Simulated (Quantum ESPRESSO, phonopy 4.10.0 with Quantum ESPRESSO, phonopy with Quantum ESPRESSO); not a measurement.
**WS2, 3 layers: zone-centre modes from displaced atoms**

Is this structure of WS2, 3 layers stable at the zone centre?

Calculated with Quantum ESPRESSO 7.5; DFT PBEsol+D3, plane waves, GBRV ultrasoft pseudopotentials (first level).

## (1) The structure

The cell holds 9 atoms: 3 W and 6 S. Cell: a = 3.155 Å, b = 3.155 Å, c = 30.460 Å, α = 90.0°, β = 90.0°, γ = 120.0°. Vacuum lies along c.

As a file:

```xyz
9
Lattice="1.5775 -2.7323 0.0000 1.5775 2.7323 0.0000 0.0000 0.0000 30.4600" Properties=species:S:1:pos:R:3
W     1.5775    0.9108    9.0700
W     1.5775   -0.9108   15.2300
W     1.5775    0.9108   21.3900
S     1.5775   -0.9108   10.6400
S     1.5775   -0.9108    7.5000
S     1.5775    0.9108   16.8000
S     1.5775    0.9108   13.6600
S     1.5775   -0.9108   22.9600
S     1.5775   -0.9108   19.8200
```

## (2) The level's own cell, Quantum ESPRESSO PBEsol+D3

A level has its own equilibrium cell, which is sought here; levels that aren't relaxed below take the first one's cell. Plane waves with GBRV ultrasoft potentials: the basis doesn't move with the atoms and converges with the cutoff.

relax.py reads:

```python
import os
import numpy as np
from ase.io import read, write
from ase.calculators.espresso import Espresso, EspressoProfile
from ase.constraints import FixSymmetry
from ase.optimize import BFGS
from ase.filters import FrechetCellFilter

def calculator(label):
    return Espresso(profile=EspressoProfile(command='mpirun -n 16 pw.x -nk 16', pseudo_dir=os.path.abspath('pseudo')), directory=label,
                    pseudopotentials={'W': 'W.upf', 'S': 'S.upf'}, kpts=(9, 9, 1),
                    input_data=dict(ecutwfc=54.0, ecutrho=324.0, occupations='smearing', smearing='gaussian', degauss=0.002, conv_thr=1e-10,
                                    mixing_beta=0.7, electron_maxstep=200, tprnfor=True, tstress=True, vdw_corr='dft-d3', dftd3_version=3))

atoms = read('POSCAR')
atoms.set_constraint(FixSymmetry(atoms, symprec=1e-3))
atoms.calc = calculator('relax')
opt = BFGS(FrechetCellFilter(atoms, mask=[1, 1, 0, 0, 0, 1]), trajectory='relax.traj')
if not opt.run(fmax=0.002, steps=80):
    raise RuntimeError('relaxation not converged')
print('cell', atoms.cell.cellpar().round(4), 'volume per atom', round(atoms.get_volume() / len(atoms), 4))
```

POSCAR reads:

```
W  S 
 1.0000000000000000
     1.5774999999999999   -2.7323101489399035    0.0000000000000000
     1.5774999999999999    2.7323101489399035    0.0000000000000000
     0.0000000000000000    0.0000000000000000   30.4600000000000009
 W   S  
   3   6
Direct
  0.3333333333333333  0.6666666666666666  0.2977675640183847
  0.6666666666666666  0.3333333333333334  0.4999999999999999
  0.3333333333333333  0.6666666666666666  0.7022324359816152
  0.6666666666666666  0.3333333333333334  0.3493105712409718
  0.6666666666666666  0.3333333333333334  0.2462245567957977
  0.3333333333333333  0.6666666666666666  0.5515430072225870
  0.3333333333333333  0.6666666666666666  0.4484569927774130
  0.6666666666666666  0.3333333333333334  0.7537754432042022
  0.6666666666666666  0.3333333333333334  0.6506894287590281
```

Run with:

```sh
> python relax.py
```

The log of the run:

```text
[banners, grids, parts of the stress and lines that vanish by symmetry left out]
[clock times left out]
Step          Energy          fmax
BFGS:    0    -8461.370858        0.239401
BFGS:    1    -8461.373341        0.211087
BFGS:    2    -8461.377917        0.101889
BFGS:    3    -8461.378716        0.092789
[...]
BFGS:   16    -8461.385024        0.005222
BFGS:   17    -8461.385026        0.000621
cell [  3.1368   3.1368  30.46    90.      90.     120.    ] volume per atom 28.84
```

It took 11 min on 16 MPI ranks of Arm Neoverse V2, shared host.

Step by step:

```
step  energy less that of the first step (eV)  largest force (eV/Å)  volume (Å³)
   1                                   0.0000                0.1268       262.58
   2                                  -0.0025                0.0849       262.38
   3                                  -0.0071                0.0858       261.52
   4                                  -0.0079                0.0928       261.29
   5                                  -0.0118                0.0680       259.65
   6                                  -0.0123                0.0287       259.39
   7                                  -0.0124                0.0096       259.41
   8                                  -0.0124                0.0108       259.43
   9                                  -0.0124                0.0189       259.49
  10                                  -0.0125                0.0296       259.58
  11                                  -0.0127                0.0422       259.68
  12                                  -0.0132                0.0562       259.81
  13                                  -0.0137                0.0573       259.85
  14                                  -0.0140                0.0362       259.74
  15                                  -0.0141                0.0175       259.58
  16                                  -0.0142                0.0114       259.54
  17                                  -0.0142                0.0052       259.55
  18                                  -0.0142                0.0006       259.56
```

| cell as run | before | after | change |
| --- | --- | --- | --- |
| a (Å) | 3.155 | 3.137 | -0.6 % |
| b (Å) | 3.155 | 3.137 | -0.6 % |

The atoms that moved most (Å, along periodic axes as changes of fractional coordinates times the final cell, across vacuum about the mean position):

```csv
atom,dx,dy,dz,length
S4,0.000,0.000,0.067,0.067
S9,0.000,0.000,-0.067,0.067
W1,0.000,0.000,0.067,0.067
W3,0.000,0.000,-0.067,0.067
S5,0.000,0.000,0.067,0.067
S8,0.000,0.000,-0.067,0.067
```

The relaxed structure:

```cif
data_structure
_symmetry_space_group_name_H-M 'P 1'
_symmetry_Int_Tables_number 1
_cell_length_a 3.1368
_cell_length_b 3.1368
_cell_length_c 30.4600
_cell_angle_alpha 90.000
_cell_angle_beta 90.000
_cell_angle_gamma 120.000
_cell_volume 259.56
loop_
_atom_site_label
_atom_site_type_symbol
_atom_site_fract_x
_atom_site_fract_y
_atom_site_fract_z
_atom_site_occupancy
W1 W 0.33333 0.66667 0.29997 1
W2 W 0.66667 0.33333 0.50000 1
W3 W 0.33333 0.66667 0.70003 1
S4 S 0.66667 0.33333 0.35152 1
S5 S 0.66667 0.33333 0.24842 1
S6 S 0.33333 0.66667 0.55154 1
S7 S 0.33333 0.66667 0.44846 1
S8 S 0.66667 0.33333 0.75158 1
S9 S 0.66667 0.33333 0.64848 1
```

Numbers from this step:

* area per atom: 0.947 Å²

The cutoff is raised for this step, since the stress converges more slowly than the forces and a low one would shrink the cell.

## (3) Forces on displaced atoms, Quantum ESPRESSO PBEsol+D3 (own cell)

At the zone centre all cells move alike, so single atoms of the unit cell are moved, by 0.02 Å along the few directions that symmetry leaves unlike. In this tall cell the chosen directions point almost along c, so the in-plane shifts are only some thousandths of an Å and the in-plane and shear modes carry more noise.

forces.py reads:

```python
import os
import numpy as np
from ase.io import read, write
from ase.calculators.espresso import Espresso, EspressoProfile
from glob import glob

def calculator(label):
    return Espresso(profile=EspressoProfile(command='mpirun -n 16 pw.x -nk 16', pseudo_dir=os.path.abspath('pseudo')), directory=label,
                    pseudopotentials={'W': 'W.upf', 'S': 'S.upf'}, kpts=(9, 9, 1),
                    input_data=dict(ecutwfc=40.0, ecutrho=240.0, occupations='smearing', smearing='gaussian', degauss=0.002, conv_thr=1e-10,
                                    mixing_beta=0.7, electron_maxstep=200, tprnfor=True, tstress=False, vdw_corr='dft-d3', dftd3_version=3))

forces = []
for name in sorted(glob('POSCAR-*')):
    atoms = read(name, format='vasp')
    atoms.calc = calculator(name.replace('POSCAR', 'disp'))
    forces.append(atoms.get_forces())
    print(name, 'energy', round(atoms.get_potential_energy(), 6), 'eV  largest force', round(float(abs(forces[-1]).max()), 5), 'eV/A', flush=True)
np.save('forces.npy', np.array(forces))
```

POSCAR reads:

```
W  S 
 1.0000000000000000
     1.5684054962846155   -2.7165580064352346    0.0000000000000000
     1.5684054962846150    2.7165580064352342    0.0000000000000000
     0.0000000000000000    0.0000000000000000   30.4600000000000009
 W   S  
   3   6
Direct
  0.3333333333333333  0.6666666666666666  0.2999736000000000
  0.6666666666666666  0.3333333333333334  0.4999999999999999
  0.3333333333333333  0.6666666666666666  0.7000264000000000
  0.6666666666666666  0.3333333333333334  0.3515218000000000
  0.6666666666666666  0.3333333333333334  0.2484177000000000
  0.3333333333333333  0.6666666666666666  0.5515395000000000
  0.3333333333333333  0.6666666666666666  0.4484604999999999
  0.6666666666666666  0.3333333333333334  0.7515823000000000
  0.6666666666666666  0.3333333333333334  0.6484781999999999
```

displace.py reads:

```python
import phonopy
from phonopy.interface.calculator import read_crystal_structure, write_supercells_with_displacements

cell, info = read_crystal_structure('POSCAR', interface_mode='vasp')
ph = phonopy.Phonopy(cell, supercell_matrix=[1, 1, 1], primitive_matrix='P')
ph.generate_displacements(distance=0.02)
write_supercells_with_displacements('vasp', ph.supercell, ph.supercells_with_displacements)
ph.save('phonopy_disp.yaml')
print(len(ph.supercells_with_displacements), 'displaced supercells of', len(ph.supercell), 'atoms')
```

Run with:

```sh
> python displace.py
> python forces.py
```

The log of the run:

```text
[banners, grids, parts of the stress and lines that vanish by symmetry left out]
POSCAR-001 energy -8461.148913 eV  largest force 0.67089 eV/A
POSCAR-002 energy -8461.148892 eV  largest force 0.67222 eV/A
[...]
POSCAR-008 energy -8461.152012 eV  largest force 0.36301 eV/A
POSCAR-009 energy -8461.151743 eV  largest force 0.38703 eV/A
```

Run time: 8.2 min. Hardware: 16 MPI ranks.

The largest force components lie between 0.36 and 0.67 eV/Å. The forces are taken at 40 Ry, well under the cutoff of the relaxation, so they carry a larger basis error.

## (4) Force constants by phonopy, Quantum ESPRESSO PBEsol+D3 (own cell)

Forces over shifts give the constants, symmetry fills in the rest, and the drift of the forces is removed so that the acoustic modes vanish at Γ.

phonons.py reads:

```python
import numpy as np
import phonopy

ph = phonopy.load('phonopy_disp.yaml', produce_fc=False, is_nac=False)
f = np.load('forces.npy')
ph.forces = f - f.mean(axis=1, keepdims=True)
ph.produce_force_constants()
ph.symmetrize_force_constants()
ph.run_qpoints([[0, 0, 0]])
print('THz', np.round(ph.qpoints.frequencies[0], 3))
ph.set_irreps([0, 0, 0], degeneracy_tolerance=0.05)
ph.show_irreps()
```

Run with:

```sh
> python phonons.py
```

The log of the run:

```text
THz [-0.     0.     0.     0.414  0.414  0.678  0.723  0.723  1.172  8.867
  8.867  8.89   8.89   8.921  8.921 10.683 10.683 10.7   10.7   10.701
 10.701 12.471 12.515 12.591 13.145 13.192 13.223]

-------------------------------
  Irreducible representations
-------------------------------
q-point: [0. 0. 0.]
Point group: -6m2
Point group at q-point: -6m2

Original rotation matrices:

     1         2         3         4         5         6
 --------  --------  --------  --------  --------  --------
  1  0  0  -1  1  0   0 -1  0   1  0  0  -1  1  0   0 -1  0
  0  1  0  -1  0  0   1 -1  0   0  1  0  -1  0  0   1 -1  0
  0  0  1   0  0 -1   0  0  1   0  0 -1   0  0  1   0  0 -1

     7         8         9        10        11        12
 --------  --------  --------  --------  --------  --------
  0 -1  0   1  0  0  -1  1  0   0 -1  0   1  0  0  -1  1  0
 -1  0  0   1 -1  0   0  1  0  -1  0  0   1 -1  0   0  1  0
  0  0 -1   0  0  1   0  0 -1   0  0  1   0  0 -1   0  0  1

Transformation matrix:

 1.000  0.000  0.000
-0.000  1.000  0.000
 0.000  0.000  1.000

Rotation matrices after transformation matrix:

     E        S3        C3        sgh       C3        S3
 --------  --------  --------  --------  --------  --------
  1  0  0  -1  1  0   0 -1  0   1  0  0  -1  1  0   0 -1  0
  0  1  0  -1  0  0   1 -1  0   0  1  0  -1  0  0   1 -1  0
  0  0  1   0  0 -1   0  0  1   0  0 -1   0  0  1   0  0 -1

    C'2       sgv       C'2       sgv       C'2       sgv
 --------  --------  --------  --------  --------  --------
  0 -1  0   1  0  0  -1  1  0   0 -1  0   1  0  0  -1  1  0
 -1  0  0   1 -1  0   0  1  0  -1  0  0   1 -1  0   0  1  0
  0  0 -1   0  0  1   0  0 -1   0  0  1   0  0 -1   0  0  1

Character table:

  1 (  -0.000): Not found. Try adjusting tolerance value in IRREPS.
    ( 3,   0.0) ( 2, 180.0) ( 0,   0.0) ( 1,   0.0) ( 0,   0.0) ( 2, 180.0)
    ( 1, 180.0) ( 1,   0.0) ( 1, 180.0) ( 1,   0.0) ( 1, 180.0) ( 1,   0.0)

  4 (   0.414): E''
    ( 2,   0.0) ( 1,   0.0) ( 1, 180.0) ( 2, 180.0) ( 1, 180.0) ( 1,   0.0)
    ( 0,   0.0) ( 0,   0.0) ( 0,   0.0) ( 0,   0.0) ( 0,   0.0) ( 0,   0.0)

  6 (   0.678): Not found. Try adjusting tolerance value in IRREPS.
    ( 3,   0.0) ( 0,   0.0) ( 0,   0.0) ( 3,   0.0) ( 0,   0.0) ( 0,   0.0)
    ( 1,   0.0) ( 1,   0.0) ( 1,   0.0) ( 1,   0.0) ( 1,   0.0) ( 1,   0.0)

  9 (   1.172): A2''
    ( 1,   0.0) ( 1, 180.0) ( 1,   0.0) ( 1, 180.0) ( 1,   0.0) ( 1, 180.0)
    ( 1, 180.0) ( 1,   0.0) ( 1, 180.0) ( 1,   0.0) ( 1, 180.0) ( 1,   0.0)

 10 (   8.867): Not found. Try adjusting tolerance value in IRREPS.
    ( 6,   0.0) ( 1,   0.0) ( 3, 180.0) ( 2, 180.0) ( 3, 180.0) ( 1,   0.0)
    ( 0,   0.0) ( 0,   0.0) ( 0,   0.0) ( 0,   0.0) ( 0,   0.0) ( 0,   0.0)

 16 (  10.683): Not found. Try adjusting tolerance value in IRREPS.
    ( 6,   0.0) ( 1, 180.0) ( 3, 180.0) ( 2,   0.0) ( 3, 180.0) ( 1, 180.0)
    ( 0,   0.0) ( 0,   0.0) ( 0,   0.0) ( 0,   0.0) ( 0,   0.0) ( 0,   0.0)

 22 (  12.471): Not found. Try adjusting tolerance value in IRREPS.
    ( 2,   0.0) ( 0,   0.0) ( 2,   0.0) ( 0,   0.0) ( 2,   0.0) ( 0,   0.0)
    ( 0,   0.0) ( 2,   0.0) ( 0,   0.0) ( 2,   0.0) ( 0,   0.0) ( 2,   0.0)

 24 (  12.591): A1'
    ( 1,   0.0) ( 1,   0.0) ( 1,   0.0) ( 1,   0.0) ( 1,   0.0) ( 1,   0.0)
    ( 1,   0.0) ( 1,   0.0) ( 1,   0.0) ( 1,   0.0) ( 1,   0.0) ( 1,   0.0)

 25 (  13.145): Not found. Try adjusting tolerance value in IRREPS.
    ( 3,   0.0) ( 1, 180.0) ( 3,   0.0) ( 1, 180.0) ( 3,   0.0) ( 1, 180.0)
    ( 1, 180.0) ( 3,   0.0) ( 1, 180.0) ( 3,   0.0) ( 1, 180.0) ( 3,   0.0)
```

Numbers from this step:

```
highest optical zone-centre mode (no LO-TO term) : 441.1 cm⁻¹
lowest optical zone-centre mode                  : 13.8 cm⁻¹
```

No LO-TO term; unit eigenvectors of the mass-weighted matrix. Modes at Γ, with each element's share of the kinetic energy:

```csv
mode,frequency (cm⁻¹),W %,S %
1,0.0,74,26
2,0.0,74,26
3,0.0,74,26
4,13.8,74,26
5,13.8,74,26
6,22.6,74,26
7,24.1,74,26
8,24.1,74,26
9,39.1,75,25
10,295.8,0,100
11,295.8,0,100
12,296.6,0,100
13,296.6,0,100
14,297.6,0,100
15,297.6,0,100
16,356.4,26,74
17,356.4,26,74
18,356.9,26,74
19,356.9,26,74
20,356.9,26,74
21,356.9,26,74
22,416.0,0,100
23,417.4,0,100
24,420.0,0,100
25,438.5,26,74
26,440.0,25,75
27,441.1,25,75
```

Displacements in mode 5 (13.8 cm⁻¹), the largest set to 1:
```
W1  -1.00 -0.11  0.00
W2   0.00  0.00  0.00
W3   1.00  0.11  0.00
S4  -0.99 -0.11  0.00
S5  -1.00 -0.11  0.00
S6   0.01  0.00  0.00
S7  -0.01  0.00  0.00
S8   1.00  0.11  0.00
S9   0.99  0.11  0.00
```

Displacements in mode 23 (417.4 cm⁻¹), the largest set to 1:
```
W1   0.00  0.00 -0.01
W2   0.00  0.00  0.03
W3   0.00  0.00 -0.01
S4   0.00  0.00 -0.99
S5   0.00  0.00  1.00
S6   0.00  0.00 -0.08
S7   0.00  0.00 -0.08
S8   0.00  0.00  1.00
S9   0.00  0.00 -0.99
```

The lowest optical mode at Γ lies at 14 cm⁻¹. The 6 lowest optical modes, in which whole layers slide or breathe, lie at 14, 23, 24 and 39 cm⁻¹.

## (5) The level's own cell, Quantum ESPRESSO LDA

A level has its own equilibrium cell, which is sought here; levels that aren't relaxed below take the first one's cell. Plane waves with JTH PAW potentials: the basis doesn't move with the atoms and converges with the cutoff.

The potential files change with the level, under the same file names as before.

This step: DFT LDA, scalar-relativistic, plane waves, JTH PAW pseudopotentials (Quantum ESPRESSO 7.5).

relax.py, as its differences from that of step 2:

```diff
@@ -11,4 +11,4 @@
                     pseudopotentials={'W': 'W.upf', 'S': 'S.upf'}, kpts=(9, 9, 1),
-                    input_data=dict(ecutwfc=54.0, ecutrho=324.0, occupations='smearing', smearing='gaussian', degauss=0.002, conv_thr=1e-10,
-                                    mixing_beta=0.7, electron_maxstep=200, tprnfor=True, tstress=True, vdw_corr='dft-d3', dftd3_version=3))
+                    input_data=dict(ecutwfc=54.0, ecutrho=270.0, occupations='smearing', smearing='gaussian', degauss=0.002, conv_thr=1e-10,
+                                    mixing_beta=0.7, electron_maxstep=200, tprnfor=True, tstress=True))
```

POSCAR is that of step 3.

Run with:

```sh
> python relax.py
```

The log of the run:

```text
[banners, grids, parts of the stress and lines that vanish by symmetry left out]
[clock times left out]
Step          Energy          fmax
BFGS:    0   -35483.789647        0.292988
BFGS:    1   -35483.795503        0.190105
BFGS:    2   -35483.801104        0.062131
BFGS:    3   -35483.801249        0.058579
[...]
BFGS:   17   -35483.802483        0.002305
BFGS:   18   -35483.802484        0.000628
cell [  3.1268   3.1268  30.46    90.      90.     120.    ] volume per atom 28.6568
```

Elapsed: 7.6 min, on 16 MPI ranks; 2 h of CPU time.

Step by step:

| step | energy less that of the first step (eV) | largest force (eV/Å) | volume (Å³) |
| --- | --- | --- | --- |
| 1 | 0.0000 | 0.2930 | 259.56 |
| 2 | -0.0059 | 0.1901 | 259.39 |
| 3 | -0.0115 | 0.0265 | 258.94 |
| 4 | -0.0116 | 0.0188 | 258.88 |
| 5 | -0.0124 | 0.0655 | 258.32 |
| 6 | -0.0126 | 0.0532 | 258.07 |
| 7 | -0.0127 | 0.0100 | 257.87 |
| 8 | -0.0127 | 0.0031 | 257.88 |
| 9 | -0.0127 | 0.0027 | 257.89 |
| 10 | -0.0127 | 0.0046 | 257.89 |
| 11 | -0.0127 | 0.0061 | 257.89 |
| 12 | -0.0127 | 0.0059 | 257.90 |
| 13 | -0.0128 | 0.0106 | 257.90 |
| 14 | -0.0128 | 0.0145 | 257.89 |
| 15 | -0.0128 | 0.0179 | 257.88 |
| 16 | -0.0128 | 0.0152 | 257.87 |
| 17 | -0.0128 | 0.0078 | 257.88 |
| 18 | -0.0128 | 0.0023 | 257.90 |
| 19 | -0.0128 | 0.0006 | 257.91 |

| cell as run | before | after | change |
| --- | --- | --- | --- |
| a (Å) | 3.137 | 3.127 | -0.3 % |
| b (Å) | 3.137 | 3.127 | -0.3 % |

The atoms that moved most (Å, along periodic axes as changes of fractional coordinates times the final cell, across vacuum about the mean position):

```csv
atom,dx,dy,dz,length
S8,0.000,0.000,-0.026,0.026
S5,0.000,0.000,0.026,0.026
W3,0.000,0.000,-0.015,0.015
W1,0.000,0.000,0.015,0.015
S7,0.000,0.000,0.008,0.008
S6,0.000,0.000,-0.008,0.008
S4,0.000,0.000,0.007,0.007
S9,0.000,0.000,-0.007,0.007
```

Final coordinates:

```
W S
1.0
     1.56342   -2.70792    0.00000
     1.56342    2.70792    0.00000
     0.00000    0.00000   30.46000
W S
3 6
Direct
  0.33333 0.66667 0.30047
  0.66667 0.33333 0.50000
  0.33333 0.66667 0.69953
  0.66667 0.33333 0.35176
  0.66667 0.33333 0.24927
  0.33333 0.66667 0.55128
  0.33333 0.66667 0.44872
  0.66667 0.33333 0.75073
  0.66667 0.33333 0.64824
```

Numbers from this step:

```yaml
area_per_atom: 0.941 Å²
```

The cutoff is raised for this step, since the stress converges more slowly than the forces and a low one would shrink the cell.

## (6) Forces on displaced atoms, Quantum ESPRESSO LDA (own cell)

In this tall cell the chosen directions point almost along c, so the in-plane shifts are only some thousandths of an Å and the in-plane and shear modes carry more noise.

forces.py, as its differences from that of step 3:

```diff
@@ -9,4 +9,4 @@
                     pseudopotentials={'W': 'W.upf', 'S': 'S.upf'}, kpts=(9, 9, 1),
-                    input_data=dict(ecutwfc=40.0, ecutrho=240.0, occupations='smearing', smearing='gaussian', degauss=0.002, conv_thr=1e-10,
-                                    mixing_beta=0.7, electron_maxstep=200, tprnfor=True, tstress=False, vdw_corr='dft-d3', dftd3_version=3))
+                    input_data=dict(ecutwfc=40.0, ecutrho=200.0, occupations='smearing', smearing='gaussian', degauss=0.002, conv_thr=1e-10,
+                                    mixing_beta=0.7, electron_maxstep=200, tprnfor=True, tstress=False))
```

POSCAR reads:

```
W  S 
 1.0000000000000000
     1.5634183993394992   -2.7079201011440213    0.0000000000000000
     1.5634183993394992    2.7079201011440213    0.0000000000000000
     0.0000000000000000    0.0000000000000000   30.4600000000000009
 W   S  
   3   6
Direct
  0.3333333333333333  0.6666666666666666  0.3004728000000000
  0.6666666666666666  0.3333333333333333  0.4999999999999999
  0.3333333333333333  0.6666666666666666  0.6995272000000000
  0.6666666666666666  0.3333333333333333  0.3517576000000000
  0.6666666666666666  0.3333333333333333  0.2492739000000000
  0.3333333333333333  0.6666666666666666  0.5512758999999999
  0.3333333333333333  0.6666666666666666  0.4487241000000000
  0.6666666666666666  0.3333333333333333  0.7507261000000000
  0.6666666666666666  0.3333333333333333  0.6482423999999999
```

displace.py is that of step 3.

Run with:

```sh
> python displace.py
> python forces.py
```

The log of the run:

```text
[banners, grids, parts of the stress and lines that vanish by symmetry left out]
POSCAR-001 energy -35483.717384 eV  largest force 0.67773 eV/A
POSCAR-002 energy -35483.717368 eV  largest force 0.67874 eV/A
[...]
POSCAR-008 energy -35483.720537 eV  largest force 0.36479 eV/A
POSCAR-009 energy -35483.720232 eV  largest force 0.39112 eV/A
```

Run time: 6.6 min. Hardware: 16 MPI ranks.

The largest force components lie between 0.36 and 0.68 eV/Å. The forces are taken at 40 Ry, well under the cutoff of the relaxation, so they carry a larger basis error.

(Part 1 of 2 ends here.)

[Host names and launcher messages were left out of these logs when they were recorded.]

[Logs are printed without paths, hosts, clocks, repeated set-up lines and the standing remarks that a program may print on its own settings, such as how far it seeks lower states.]

[Hosts, paths, dates, database ids (printed as entryN), source tags and the programs' standing remarks are cut or masked in the printed files.]
